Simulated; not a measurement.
## Offsets and T(E) for GaSb/InP

Is the second crystal in GaSb/InP a barrier for electrons, for holes, or both? The lead is GaSb zinc blende(111) and the layer set into it InP zinc blende(111), on a common net of side 4.398 Å (+0.0 % and +4.4 % against typed lattice constants near PBE's). Layer spacings come from each crystal relaxed along the normal on that net, and the joins take bond lengths estimated from both crystals. The first steps treat the bulk crystals alone. r2SCAN has lattice constants of its own, so the true strain differs.

Method: r2SCAN DFT, plane waves, PAW files, in the first sound run; inputs show where later runs differ.

### 1. Set-up

It takes space group R3m (No. 160, trigonal). The conventional cell has a = 4.398 Å, b = 4.398 Å, c = 10.008 Å, α = 90.00°, β = 90.00°, γ = 120.00°. Nearest to In lie 4 P at 2.50 to 2.67 Å. Nearest to P lie 4 In at 2.50 to 2.67 Å. Farther neighbours are not listed.

### 2. Relaxing along the normal, strain 0.0436, crystal InP zinc blende(111)

The crystal is held to the common net and relaxed along the normal.

input.yaml

```yaml
crystal:
  lattice:
    - [4.398, 0.0, 0.0]
    - [-2.199, 3.8087797258, 0.0]
    - [0.0, 0.0, 10.0081396602]
  atoms:
    - { symbol: In, position: [0.0, 0.0, 0.0] }
    - { symbol: P, position: [0.0, 0.0, 0.25] }
    - { symbol: In, position: [0.3333333333, 0.6666666667, 0.3333333333] }
    - { symbol: P, position: [0.3333333333, 0.6666666667, 0.5833333333] }
    - { symbol: In, position: [0.6666666667, 0.3333333333, 0.6666666667] }
    - { symbol: P, position: [0.6666666667, 0.3333333333, 0.9166666667] }
kpoints:
  mp_grid: { grid: [6, 6, 4] }
scf:
  occupations: { method: fixed }
  max_iter: 120
hamiltonian:
  xc: r2scan
output: {}
relax:
  f_tol: 0.01
  max_steps: 40
  cell: { fix: [a, b, angles] }
```

The run is started by

```
$ dft run input.yaml --threads 4 --pin off --max-ram 10240MiB --backend cpu --events-out ev --progress --plain --runs-dir out
```

Numbers of over 12 decimals in the logs are rounded to 6 here.

Log:

```text
Engine: dft, aarch64-unknown-linux-gnu
Pseudopotentials: kind: paw
Pseudopotential: In, paw, valence charge 13, recommended cutoff 500 eV (meta_gga), In.paw
Pseudopotential: P, paw, valence charge 5, recommended cutoff 500 eV (meta_gga), P.paw
Functional definition: r2SCAN
  parameter k0 = 0.174
  parameter k1 = 0.065
  parameter a1 = 4.9479
  exchange = r2scan_x(k0 = k0, k1 = k1, a1 = a1)
  correlation = r2scan_c
Crystal: 6 atoms, lattice volume = 167.646 Å³
Basis set: ecut = 500 eV, 4177 PW (Γ), exchange–correlation on 144×144×300 points (64 copies of the dense FFT grid, shifted against one another)
Bands: 33, of which v1, the nominal top of the filled ones, is band 27 counted from 1 (26 counted from 0)
Symmetry: 18 space group operations
Space group: R3m (ITA 160), of the structure as read, at distance tolerance 5.5e-5 Å
k-points: 24 of 144 (time reversal used)
Non-local potential: In, projectors of the file, l = 0: 2, l = 1: 2, l = 2: 2, l = 3: 2
Non-local potential: P, projectors of the file, l = 0: 2, l = 1: 2, l = 2: 2
PAW form: soft (Blöchl's): semilocal exchange-correlation on the pseudo side does not see the compensation charge
PAW frozen core: In, regenerated for the run's functional (the file was generated under x = pbe(κ = 0.804, μ = 0.219515), c = pbe(β = 0.066725))
PAW frozen core: P, regenerated for the run's functional (the file was generated under x = pbe(κ = 0.804, μ = 0.219515), c = pbe(β = 0.066725))
PAW one-centre angular grid: In, 590 points (default); XC on 289 of its mesh's 2783 points in the sphere
PAW one-centre angular grid: P, 302 points (default); XC on 160 Gauss nodes
Initial density: superposition of atomic densities (neutral atoms: chi_scale 0, normalization atom), corrected by the library's trained network
Initial wavefunctions: pseudopotential atomic-orbital guess
Functional: x = r2scan, c = r2scan; τ floored in thin density (d = 2e-4 eV/Å³)
SCF iter   1: F=—  HF=-19114.779467 eV  |F-HF|=—  |Δ(HF+E_count)|=         —  Δρ=6.41e-3  dr2=5.16e-2  dr2_τ=2.39e-2  ethr=1.77e-3  ⟨swp⟩=5.2  Hψ=3207  notcnv=0  defer=75
preconditioner: auto → Resta (q_TF=auto, 2.259 Å⁻¹)  ε∞=3.4  [insulator: Δε(μ)=0.479 eV  Ē_g=13.662 eV  n_scr=36 (ndim 8)  ℏωp=21.1 eV  f_vac=0.040  ε∞_Penn≈3.4]
SCF iter   2: F=—  HF=-19114.791884 eV  |F-HF|=—  |Δ(HF+E_count)|=   1.24e-2  Δρ=2.55e-3  dr2=7.63e-3  dr2_τ=2.82e-4  ethr=9.55e-5  ⟨swp⟩=3.0  Hψ=1731  notcnv=0  defer=89
SCF iter   3: F=—  HF=-19114.792264 eV  |F-HF|=—  |Δ(HF+E_count)|=   3.80e-4  Δρ=8.42e-4  dr2=1.16e-3  dr2_τ=2.32e-5  ethr=1.41e-5  ⟨swp⟩=2.8  Hψ=1184  notcnv=0  defer=65
automatic band count: iteration 3 solves 32 bands in place of 33: the levels show a gap, and the empty bands left out lie too high to hold charge; the band table lists the bands solved (type scf.n_extra_bands for more)
SCF iter   4: F=—  HF=-19114.792502 eV  |F-HF|=—  |Δ(HF+E_count)|=   2.38e-4  Δρ=1.02e-4  dr2=2.31e-5  dr2_τ=5.28e-7  ethr=2.14e-6  ⟨swp⟩=2.4  Hψ=1187  notcnv=0  defer=65
SCF iter   5: F=—  HF=-19114.792449 eV  |F-HF|=—  |Δ(HF+E_count)|=   5.25e-5  Δρ=2.85e-5  dr2=1.33e-6  dr2_τ=8.13e-8  ethr=4.28e-8  ⟨swp⟩=2.0  Hψ=1391  notcnv=0  defer=60
SCF iter   6: F=-19114.792449 eV  HF=-19114.792449 eV  |F-HF|=4.14e-8  |Δ(HF+E_count)|=   1.22e-7  Δρ=6.50e-6  dr2=8.87e-8  dr2_τ=5.77e-9  ethr=1.85e-10  ⟨swp⟩=5.9  Hψ=3139  notcnv=0
SCF 1 converged in 6 iterations: F = -19114.792449 eV  dr2 = 8.87e-8
  greatest PAW one-centre occupation: 0.982 electrons in one spin orbital (limit 2), on the In atom at site 4 (counted from 0), in its partial waves of l = 2
relax step   1: F+E_penalty+E_count = -19114.79244937 eV  Δ(F+E_penalty+E_count) = +0.000e0 eV  max|allowed force component| = 5.747e-1 eV/Å  Δτ_max = 0.0000 Å  P = -4.069 GPa  Ω = 167.646 Å³  fix = [a, b, alpha, beta, gamma]  reactions: a -6.891, b -6.891 GPa  (6 SCF iters, dr2 threshold 1.00e-7 eV, accepted)
Crystal: 6 atoms, lattice volume = 163.930 Å³
Basis set: ecut = 500 eV, 4091 PW (Γ), exchange–correlation on 144×144×300 points (64 copies of the dense FFT grid, shifted against one another)
Initial density: handed on by an earlier stage of this run
Initial wavefunctions: those handed on with the density
iter 1 solved again at ethr=5.02e-5 eV; its pass at ethr=3.10e-3 eV (dr2=2.71e-2 eV) is discarded
SCF iter   1: F=—  HF=-19114.570653 eV  |F-HF|=—  |Δ(HF+E_count)|=         —  Δρ=5.13e-3  dr2=2.83e-2  dr2_τ=2.64e-1  ethr=5.02e-5  ⟨swp⟩=2.2  Hψ=3586  notcnv=0  defer=40
automatic band count: iteration 1 solves 31 bands in place of 33: the levels show a gap, and the empty bands left out lie too high to hold charge; the band table lists the bands solved (type scf.n_extra_bands for more)
preconditioner: auto → Resta (q_TF=auto, 2.267 Å⁻¹)  ε∞=3.7  [insulator: Δε(μ)=0.360 eV  Ē_g=13.063 eV  n_scr=36 (ndim 8)  ℏωp=21.3 eV  f_vac=0.020  ε∞_Penn≈3.7]
SCF iter   2: F=—  HF=-19114.836438 eV  |F-HF|=—  |Δ(HF+E_count)|=   2.66e-1  Δρ=2.23e-3  dr2=7.77e-3  dr2_τ=4.16e-4  ethr=5.02e-5  ⟨swp⟩=4.4  Hψ=1751  notcnv=0  defer=40
SCF iter   3: F=—  HF=-19114.837335 eV  |F-HF|=—  |Δ(HF+E_count)|=   8.97e-4  Δρ=1.21e-3  dr2=2.56e-3  dr2_τ=3.62e-5  ethr=1.44e-5  ⟨swp⟩=2.0  Hψ=839  notcnv=0  defer=40
SCF iter   4: F=—  HF=-19114.837889 eV  |F-HF|=—  |Δ(HF+E_count)|=   5.54e-4  Δρ=1.76e-4  dr2=6.33e-5  dr2_τ=2.80e-6  ethr=4.74e-6  ⟨swp⟩=2.1  Hψ=1079  notcnv=0  defer=40
SCF iter   5: F=—  HF=-19114.837860 eV  |F-HF|=—  |Δ(HF+E_count)|=   2.89e-5  Δρ=5.81e-5  dr2=5.40e-6  dr2_τ=1.71e-7  ethr=1.17e-7  ⟨swp⟩=2.0  Hψ=1392  notcnv=0  defer=37
SCF iter   6: F=-19114.837865 eV  HF=-19114.837865 eV  |F-HF|=4.24e-8  |Δ(HF+E_count)|=   5.32e-6  Δρ=1.27e-5  dr2=2.16e-7  dr2_τ=1.55e-8  ethr=1.11e-9  ⟨swp⟩=4.2  Hψ=3511  notcnv=0
SCF 2 converged in 6 iterations: F = -19114.837865 eV  dr2 = 2.16e-7
relax step   2: F+E_penalty+E_count = -19114.83786537 eV  Δ(F+E_penalty+E_count) = -4.542e-2 eV  max|allowed force component| = 1.201e-1 eV/Å  Δτ_max = 0.0597 Å  P = -3.549 GPa  Ω = 163.930 Å³  energy of the carried Pulay correction = +3.117e-4 eV  fix = [a, b, alpha, beta, gamma]  reactions: a -5.865, b -5.865 GPa  (6 SCF iters, dr2 threshold 6.00e-7 eV, accepted)
Crystal: 6 atoms, lattice volume = 166.412 Å³
Basis set: ecut = 500 eV, 4141 PW (Γ), exchange–correlation on 144×144×300 points (64 copies of the dense FFT grid, shifted against one another)
iter 1 solved again at ethr=6.17e-6 eV; its pass at ethr=3.10e-3 eV (dr2=3.33e-3 eV) is discarded
SCF iter   1: F=—  HF=-19114.814798 eV  |F-HF|=—  |Δ(HF+E_count)|=         —  Δρ=1.68e-3  dr2=3.49e-3  dr2_τ=2.86e-2  ethr=6.17e-6  ⟨swp⟩=3.5  Hψ=4096  notcnv=0  defer=42
automatic band count: iteration 1 solves 31 bands in place of 33: the levels show a gap, and the empty bands left out lie too high to hold charge; the band table lists the bands solved (type scf.n_extra_bands for more)
preconditioner: auto → Resta (q_TF=auto, 2.262 Å⁻¹)  ε∞=3.6  [insulator: Δε(μ)=0.433 eV  Ē_g=13.040 eV  n_scr=36 (ndim 8)  ℏωp=21.2 eV  f_vac=0.027  ε∞_Penn≈3.6]
SCF iter   2: F=—  HF=-19114.853543 eV  |F-HF|=—  |Δ(HF+E_count)|=   3.87e-2  Δρ=8.68e-4  dr2=1.75e-3  dr2_τ=4.18e-5  ethr=6.17e-6  ⟨swp⟩=4.2  Hψ=1734  notcnv=0  defer=41
SCF iter   3: F=—  HF=-19114.853406 eV  |F-HF|=—  |Δ(HF+E_count)|=   1.37e-4  Δρ=4.67e-4  dr2=4.61e-4  dr2_τ=7.94e-6  ethr=3.24e-6  ⟨swp⟩=2.2  Hψ=989  notcnv=0  defer=40
SCF iter   4: F=—  HF=-19114.853394 eV  |F-HF|=—  |Δ(HF+E_count)|=   1.26e-5  Δρ=7.87e-5  dr2=1.39e-5  dr2_τ=4.59e-7  ethr=8.54e-7  ⟨swp⟩=2.0  Hψ=1036  notcnv=0  defer=39
SCF iter   5: F=—  HF=-19114.853403 eV  |F-HF|=—  |Δ(HF+E_count)|=   9.52e-6  Δρ=2.48e-5  dr2=1.15e-6  dr2_τ=3.07e-8  ethr=2.57e-8  ⟨swp⟩=2.0  Hψ=1384  notcnv=0  defer=42
SCF iter   6: F=-19114.853404 eV  HF=-19114.853404 eV  |F-HF|=1.38e-8  |Δ(HF+E_count)|=   7.77e-7  Δρ=8.83e-6  dr2=1.04e-7  dr2_τ=2.65e-9  ethr=1.11e-9  ⟨swp⟩=5.0  Hψ=3002  notcnv=0
SCF 3 converged in 6 iterations: F = -19114.853404 eV  dr2 = 1.04e-7
relax step   3: F+E_penalty+E_count = -19114.85340417 eV  Δ(F+E_penalty+E_count) = -1.554e-2 eV  max|allowed force component| = 1.871e-2 eV/Å  Δτ_max = 0.0180 Å  P = -4.194 GPa  Ω = 166.412 Å³  energy of the carried Pulay correction = +1.028e-4 eV  fix = [a, b, alpha, beta, gamma]  reactions: a -6.285, b -6.285 GPa  (6 SCF iters, dr2 threshold 6.00e-7 eV, accepted)
[...]
relax step   4: F+E_penalty+E_count = -19114.85348630 eV  Δ(F+E_penalty+E_count) = -8.213e-5 eV  max|allowed force component| = 8.507e-6 eV/Å  Δτ_max = 0.0018 Å  P = -4.212 GPa  Ω = 166.522 Å³  energy of the carried Pulay correction = +9.360e-5 eV  fix = [a, b, alpha, beta, gamma]  reactions: a -6.315, b -6.315 GPa  (5 SCF iters, dr2 threshold 2.19e-8 eV, accepted)
Initial wavefunctions: pseudopotential atomic-orbital guess (no wavefunctions were taken with the density)
iter 1 solved again at ethr=5.63e-8 eV; its pass at ethr=3.10e-3 eV (dr2=3.04e-5 eV) is discarded
SCF iter   1: F=—  HF=-19114.853452 eV  |F-HF|=—  |Δ(HF+E_count)|=         —  Δρ=6.14e-6  dr2=1.40e-8  dr2_τ=4.49e-8  ethr=5.63e-8  ⟨swp⟩=4.1  Hψ=5743  notcnv=0  defer=92
preconditioner: auto → Resta (q_TF=auto, 2.261 Å⁻¹)  ε∞=3.4  [insulator: Δε(μ)=0.408 eV  Ē_g=13.595 eV  n_scr=36 (ndim 8)  ℏωp=21.1 eV  f_vac=0.026  ε∞_Penn≈3.4]
SCF iter   2: F=—  HF=-19114.853390 eV  |F-HF|=—  |Δ(HF+E_count)|=   6.25e-5  Δρ=3.18e-6  dr2=3.96e-9  dr2_τ=1.66e-9  ethr=2.59e-11  ⟨swp⟩=3.4  Hψ=1631  notcnv=0  defer=85
SCF iter   3: F=—  HF=-19114.853390 eV  |F-HF|=—  |Δ(HF+E_count)|=   1.60e-8  Δρ=7.23e-7  dr2=4.95e-10  dr2_τ=1.66e-10  ethr=7.33e-12  ⟨swp⟩=2.0  Hψ=1065  notcnv=0  defer=85
SCF iter   4: F=-19114.853390 eV  HF=-19114.853390 eV  |F-HF|=4.37e-11  |Δ(HF+E_count)|=   1.03e-9  Δρ=1.71e-7  dr2=4.52e-11  dr2_τ=5.35e-12  ethr=1.00e-12  ⟨swp⟩=3.8  Hψ=3415  notcnv=0
SCF 5 converged in 4 iterations: F = -19114.853390 eV  dr2 = 4.52e-11
relax step   5: F+E_penalty+E_count = -19114.85338985 eV  Δ(F+E_penalty+E_count) = +9.645e-5 eV  max|allowed force component| = 6.603e-7 eV/Å  Δτ_max = 0.0000 Å  P = -4.213 GPa  Ω = 166.522 Å³  fix = [a, b, alpha, beta, gamma]  reactions: a -6.316, b -6.316 GPa  stress off target by 6.78e-3 GPa on what of the cell is left free  SCF on the basis re-selected at this cell (its energy is not comparable with the rows above)  (4 SCF iters)
basis re-selected at this cell: Δ(F+E_penalty+E_count) = +9.645e-5 eV, ΔP = -0.001 GPa vs the last step (what re-selecting the basis moved, of the pressure what is left beyond the Pulay correction that the steps carried, after the strain that the cell walked since its last selection, with what the two solves' SCF thresholds leave and, on support functions, any second-order correction that the steps lacked; it is no m [...]
SCF converged after 4 iterations
Free energy (F): -19114.853390 eV
Harris-Foulkes:  -19114.853390 eV  (|F-HF|=4.37e-11)
Internal energy: -19114.853390 eV  (E = F + TS)
E sigma→0 (E₀):  -19114.853390 eV
Fermi energy:    5.789791 eV
--- Per-component energies (eV) ---
  E_band       = -237.452760
  E_kinetic    = 930.974044
  E_local      = -4373.732818  (includes V_loc(G=0)·N_el)
  E_nonlocal   = 1203.781663
  E_hartree    = 1722.935189
  E_xc         = -772.945298
  E_vxc        = -508.104103  (∫ρ·V_xc dr)
  E_paw        = -14283.761540  (= ΣΔE_a)
  E_vpaw       = -966.782424  (= ΣTr[D̂ρ^β])
  E_aug_tail   = 0.000025  (compensation charges beyond the density's cutoff)
  E_vtau       = 30.540503  (kinetic-family band-sum trace: ∫τ·v_τ [+ j·A + Jᵃ·Aᵃ] dr)
  E_ewald      = -3544.728766
  E_core_change = 2.624111  (= ΣΔE_core)
  E_smearing   = -0.000000  (= −TS)
  E_closure    = 0.000000  (closes the sum)
  Σ components = -19114.853390   (vs F -19114.853390, Δ=0.00e0)
--- Forces (eV/Å), atoms counted from 1 ---
  atom   1  In    -0.00000000     0.00000000     0.00000016
  atom   2  P     -0.00000000    -0.00000000     0.00000148
  atom   3  In     0.00000000     0.00000000     0.00000016
  atom   4  P     -0.00000000    -0.00000000     0.00000148
  atom   5  In     0.00000000     0.00000000     0.00000016
  atom   6  P     -0.00000000    -0.00000000     0.00000148
  max |Σ_I F_I| component: 4.94e-6 eV/Å
--- Stress (GPa, compression-positive) ---
       -6.315613      -0.000000      -0.000000
        0.000000      -6.315613       0.000000
       -0.000000       0.000000      -0.006779
  P = ⅓ Tr σ = -4.2127 GPa (-42.127 kbar)
--- Relaxed structure (4 steps of the walk, 4 accepted, 1 SCFs on fresh bases) ---
  F+E_penalty+E_count = -19114.85338985 eV   max|allowed force component| = 6.603e-7 eV/Å   (the final SCF, on the basis selected at the relaxed cell)
  cell:  # Å, volume = 166.5220 Å³
    - [4.398000, 0, 0]
    - [-2.199000, 3.808780, 0]
    - [0, 0, 9.941011]
  atoms:
    - { symbol: In, position: [-1.00877657123582e-18, 0, -0.00399288] }
    - { symbol: P, position: [1.0087765712358196e-18, 0, 0.253993] }
    - { symbol: In, position: [0.333333, 0.666667, 0.329340] }
    - { symbol: P, position: [0.333333, 0.666667, 0.587326] }
    - { symbol: In, position: [0.666667, 0.333333, 0.662674] }
    - { symbol: P, position: [0.666667, 0.333333, 0.920660] }
```

Wall time 22 s (4 threads of Arm Neoverse V2, shared host); peak memory 0.81 GiB.

The steps of the relaxation:

| step | energy less that of the first step (eV) | largest force component (eV/Å) | pressure (GPa) | volume (Å³) |
| --- | --- | --- | --- | --- |
| 1 | 0.0000 | 0.5747 | -4.07 | 167.65 |
| 2 | -0.0454 | 0.1201 | -3.55 | 163.93 |
| 3 | -0.0610 | 0.0187 | -4.19 | 166.41 |
| 4 | -0.0610 | 0.0000 | -4.21 | 166.52 |
| 5* | -0.0609 | 0.0000 | -4.21 | 166.52 |

Relaxation steps marked * repeat the geometry before them on a plane-wave basis chosen anew for their cell, so energy and pressure can jump there.

The run keeps the 18 symmetry operations that it works with, so distortions that break them were not tested.

| conventional cell, symmetrised | before | after | change |
| --- | --- | --- | --- |
| a (Å) | 4.398 | 4.398 | -0.0 % |
| b (Å) | 4.398 | 4.398 | -0.0 % |
| c (Å) | 10.008 | 9.941 | -0.7 % |
| volume (Å³/atom) | 27.94 | 27.75 | -0.7 % |

The atoms that moved most (Å, as changes of fractional coordinates times the final cell):

| atom | dx | dy | dz | length |
| --- | --- | --- | --- | --- |
| In5 | 0.000 | 0.000 | -0.040 | 0.040 |
| P4 | 0.000 | 0.000 | 0.040 | 0.040 |
| P6 | 0.000 | 0.000 | 0.040 | 0.040 |
| In1 | 0.000 | 0.000 | -0.040 | 0.040 |
| In3 | 0.000 | 0.000 | -0.040 | 0.040 |
| P2 | 0.000 | 0.000 | 0.040 | 0.040 |

The relaxed structure:

```xyz
6
Lattice="4.3980 0.0000 0.0000 -2.1990 3.8088 0.0000 0.0000 0.0000 9.9410" Properties=species:S:1:pos:R:3 pbc="T T T"
In    0.0000    0.0000   -0.0397
P     0.0000    0.0000    2.5249
In    0.0000    2.5392    3.2740
P     0.0000    2.5392    5.8386
In    2.1990    1.2696    6.5876
P     2.1990    1.2696    9.1523
```

This step gave:

- free energy: -19114.8534 eV
- Fermi energy: 5.790 eV
- pressure: -4.213 GPa

The cell shrank by 0.7 % in volume. From the first step to the last the energy fell by 0.061 eV, across changes of basis, and the largest move was 0.040 Å (In5 and 5 other atoms alike).

### 3. The bulk crystal and its band edges, strain 0.0436, crystal InP zinc blende(111)

The band edges of this cell are searched, off the mesh as well.

input.yaml

```yaml
crystal:
  lattice:
    - [4.398, 0.0, 0.0]
    - [-2.199, 3.8087797258, 0.0]
    - [0.0, 0.0, 9.9410113785]
  atoms:
    - { symbol: In, position: [0.0, 0.0, -0.0039928834] }
    - { symbol: P, position: [0.0, 0.0, 0.2539928834] }
    - { symbol: In, position: [0.3333333333, 0.6666666667, 0.32934045] }
    - { symbol: P, position: [0.3333333333, 0.6666666667, 0.5873262167] }
    - { symbol: In, position: [0.6666666667, 0.3333333333, 0.6626737833] }
    - { symbol: P, position: [0.6666666667, 0.3333333333, 0.92065955] }
kpoints:
  mp_grid: { grid: [6, 6, 4] }
  band_path: { path: [VBM, CBM], npoints: 24 }
scf:
  occupations: { method: fixed }
  max_iter: 120
hamiltonian:
  xc: r2scan
output:
  eigenvalues: true
checkpoint:
  write: InP.run
  compress: false
  write_wavefunctions: false
```

Log:

```text
[...]
Crystal: 6 atoms, lattice volume = 166.522 Å³
Basis set: ecut = 500 eV, 4141 PW (Γ), exchange–correlation on 144×144×300 points (64 copies of the dense FFT grid, shifted against one another)
Bands: 33, of which v1, the nominal top of the filled ones, is band 27 counted from 1 (26 counted from 0)
Symmetry: 18 space group operations
[...]
k-points: 24 of 144 (time reversal used)
[...]
SCF iter   1: F=—  HF=-19114.840060 eV  |F-HF|=—  |Δ(HF+E_count)|=         —  Δρ=6.41e-3  dr2=5.05e-2  dr2_τ=2.36e-2  ethr=1.77e-3  ⟨swp⟩=5.3  Hψ=3236  notcnv=0  defer=75
[...]
SCF iter   6: F=-19114.853390 eV  HF=-19114.853390 eV  |F-HF|=4.25e-8  |Δ(HF+E_count)|=   8.54e-8  Δρ=6.24e-6  dr2=8.53e-8  dr2_τ=6.09e-9  ethr=1.85e-10  ⟨swp⟩=11.5  Hψ=3653  notcnv=0
SCF 1 converged in 6 iterations: F = -19114.853390 eV  dr2 = 8.53e-8
[...]
NSCF: frozen V_eff on 34 k-points
[...]
SCF converged after 6 iterations
Free energy (F): -19114.853390 eV
[...]
Internal energy: -19114.853390 eV  (E = F + TS)
E sigma→0 (E₀):  -19114.853390 eV
Fermi energy:    5.789820 eV
[...]
--- Band table (eV; the first three rows and the last of 24) ---
  k-point 0: bands = [... 23 lower, 4.7034, 5.5230, 5.5230, 5.7898, 6.1975, 6.8346, 6.8346, 9.8060, ... 2 higher]
  k-point 1: bands = [... 23 lower, 4.9316, 4.9406, 5.4281, 5.4281, 6.6654, 6.8090, 7.0572, 9.9523, ... 2 higher]
  k-point 2: bands = [... 23 lower, 5.1978, 5.1978, 5.1978, 5.1978, 6.6053, 7.1484, 7.1484, 10.2766, ... 2 higher]
  k-point 23: bands = [... 23 lower, 2.9039, 3.9148, 3.9148, 3.9148, 9.7451, 9.7451, 9.7451, 10.3923, ... 2 higher]
```

Elapsed: 25 s, on 4 threads; peak memory 0.78 GiB.

The column dr2 measures how far the density is from self-consistency, as an energy; F and HF (Harris–Foulkes) agree once it is small.

Numbers from this step:

```
gap on the k-mesh   : 0.4077 eV
gap on path         : 0.3693 eV, by band count; negative where bands overlap
edge places on path : 0, 0.06328 1/A along the path
```

Electronic bands along the path, in eV, zero at the Fermi level (highest filled level under fixed occupations); # counts the bands kept:

| point | #5 | #6 | #7 | #8 | #9 | #10 | #11 | #12 |
| --- | --- | --- | --- | --- | --- | --- | --- | --- |
| VBM | -1.06 | -1.05 | -0.56 | -0.29 | 0.04 | 0.62 | 1.15 | 1.15 |
| halfway | -1.06 | -1.06 | -0.36 | -0.27 | 0.02 | 0.47 | 1.07 | 1.07 |
| CBM | -1.09 | -1.09 | -0.27 | -0.27 | 0.00 | 0.41 | 1.04 | 1.04 |

The searched edges give 0.369 eV, under the 0.408 eV of the mesh, which misses an edge.

(Part 1 of 5 ends here.)

[Logs are printed without paths, hosts, clocks, repeated set-up lines and the standing remarks that a program may print on its own settings, such as how far it seeks lower states.]

[Hosts, paths, dates, database ids (printed as entryN), source tags and the programs' standing remarks are cut or masked in the printed files.]
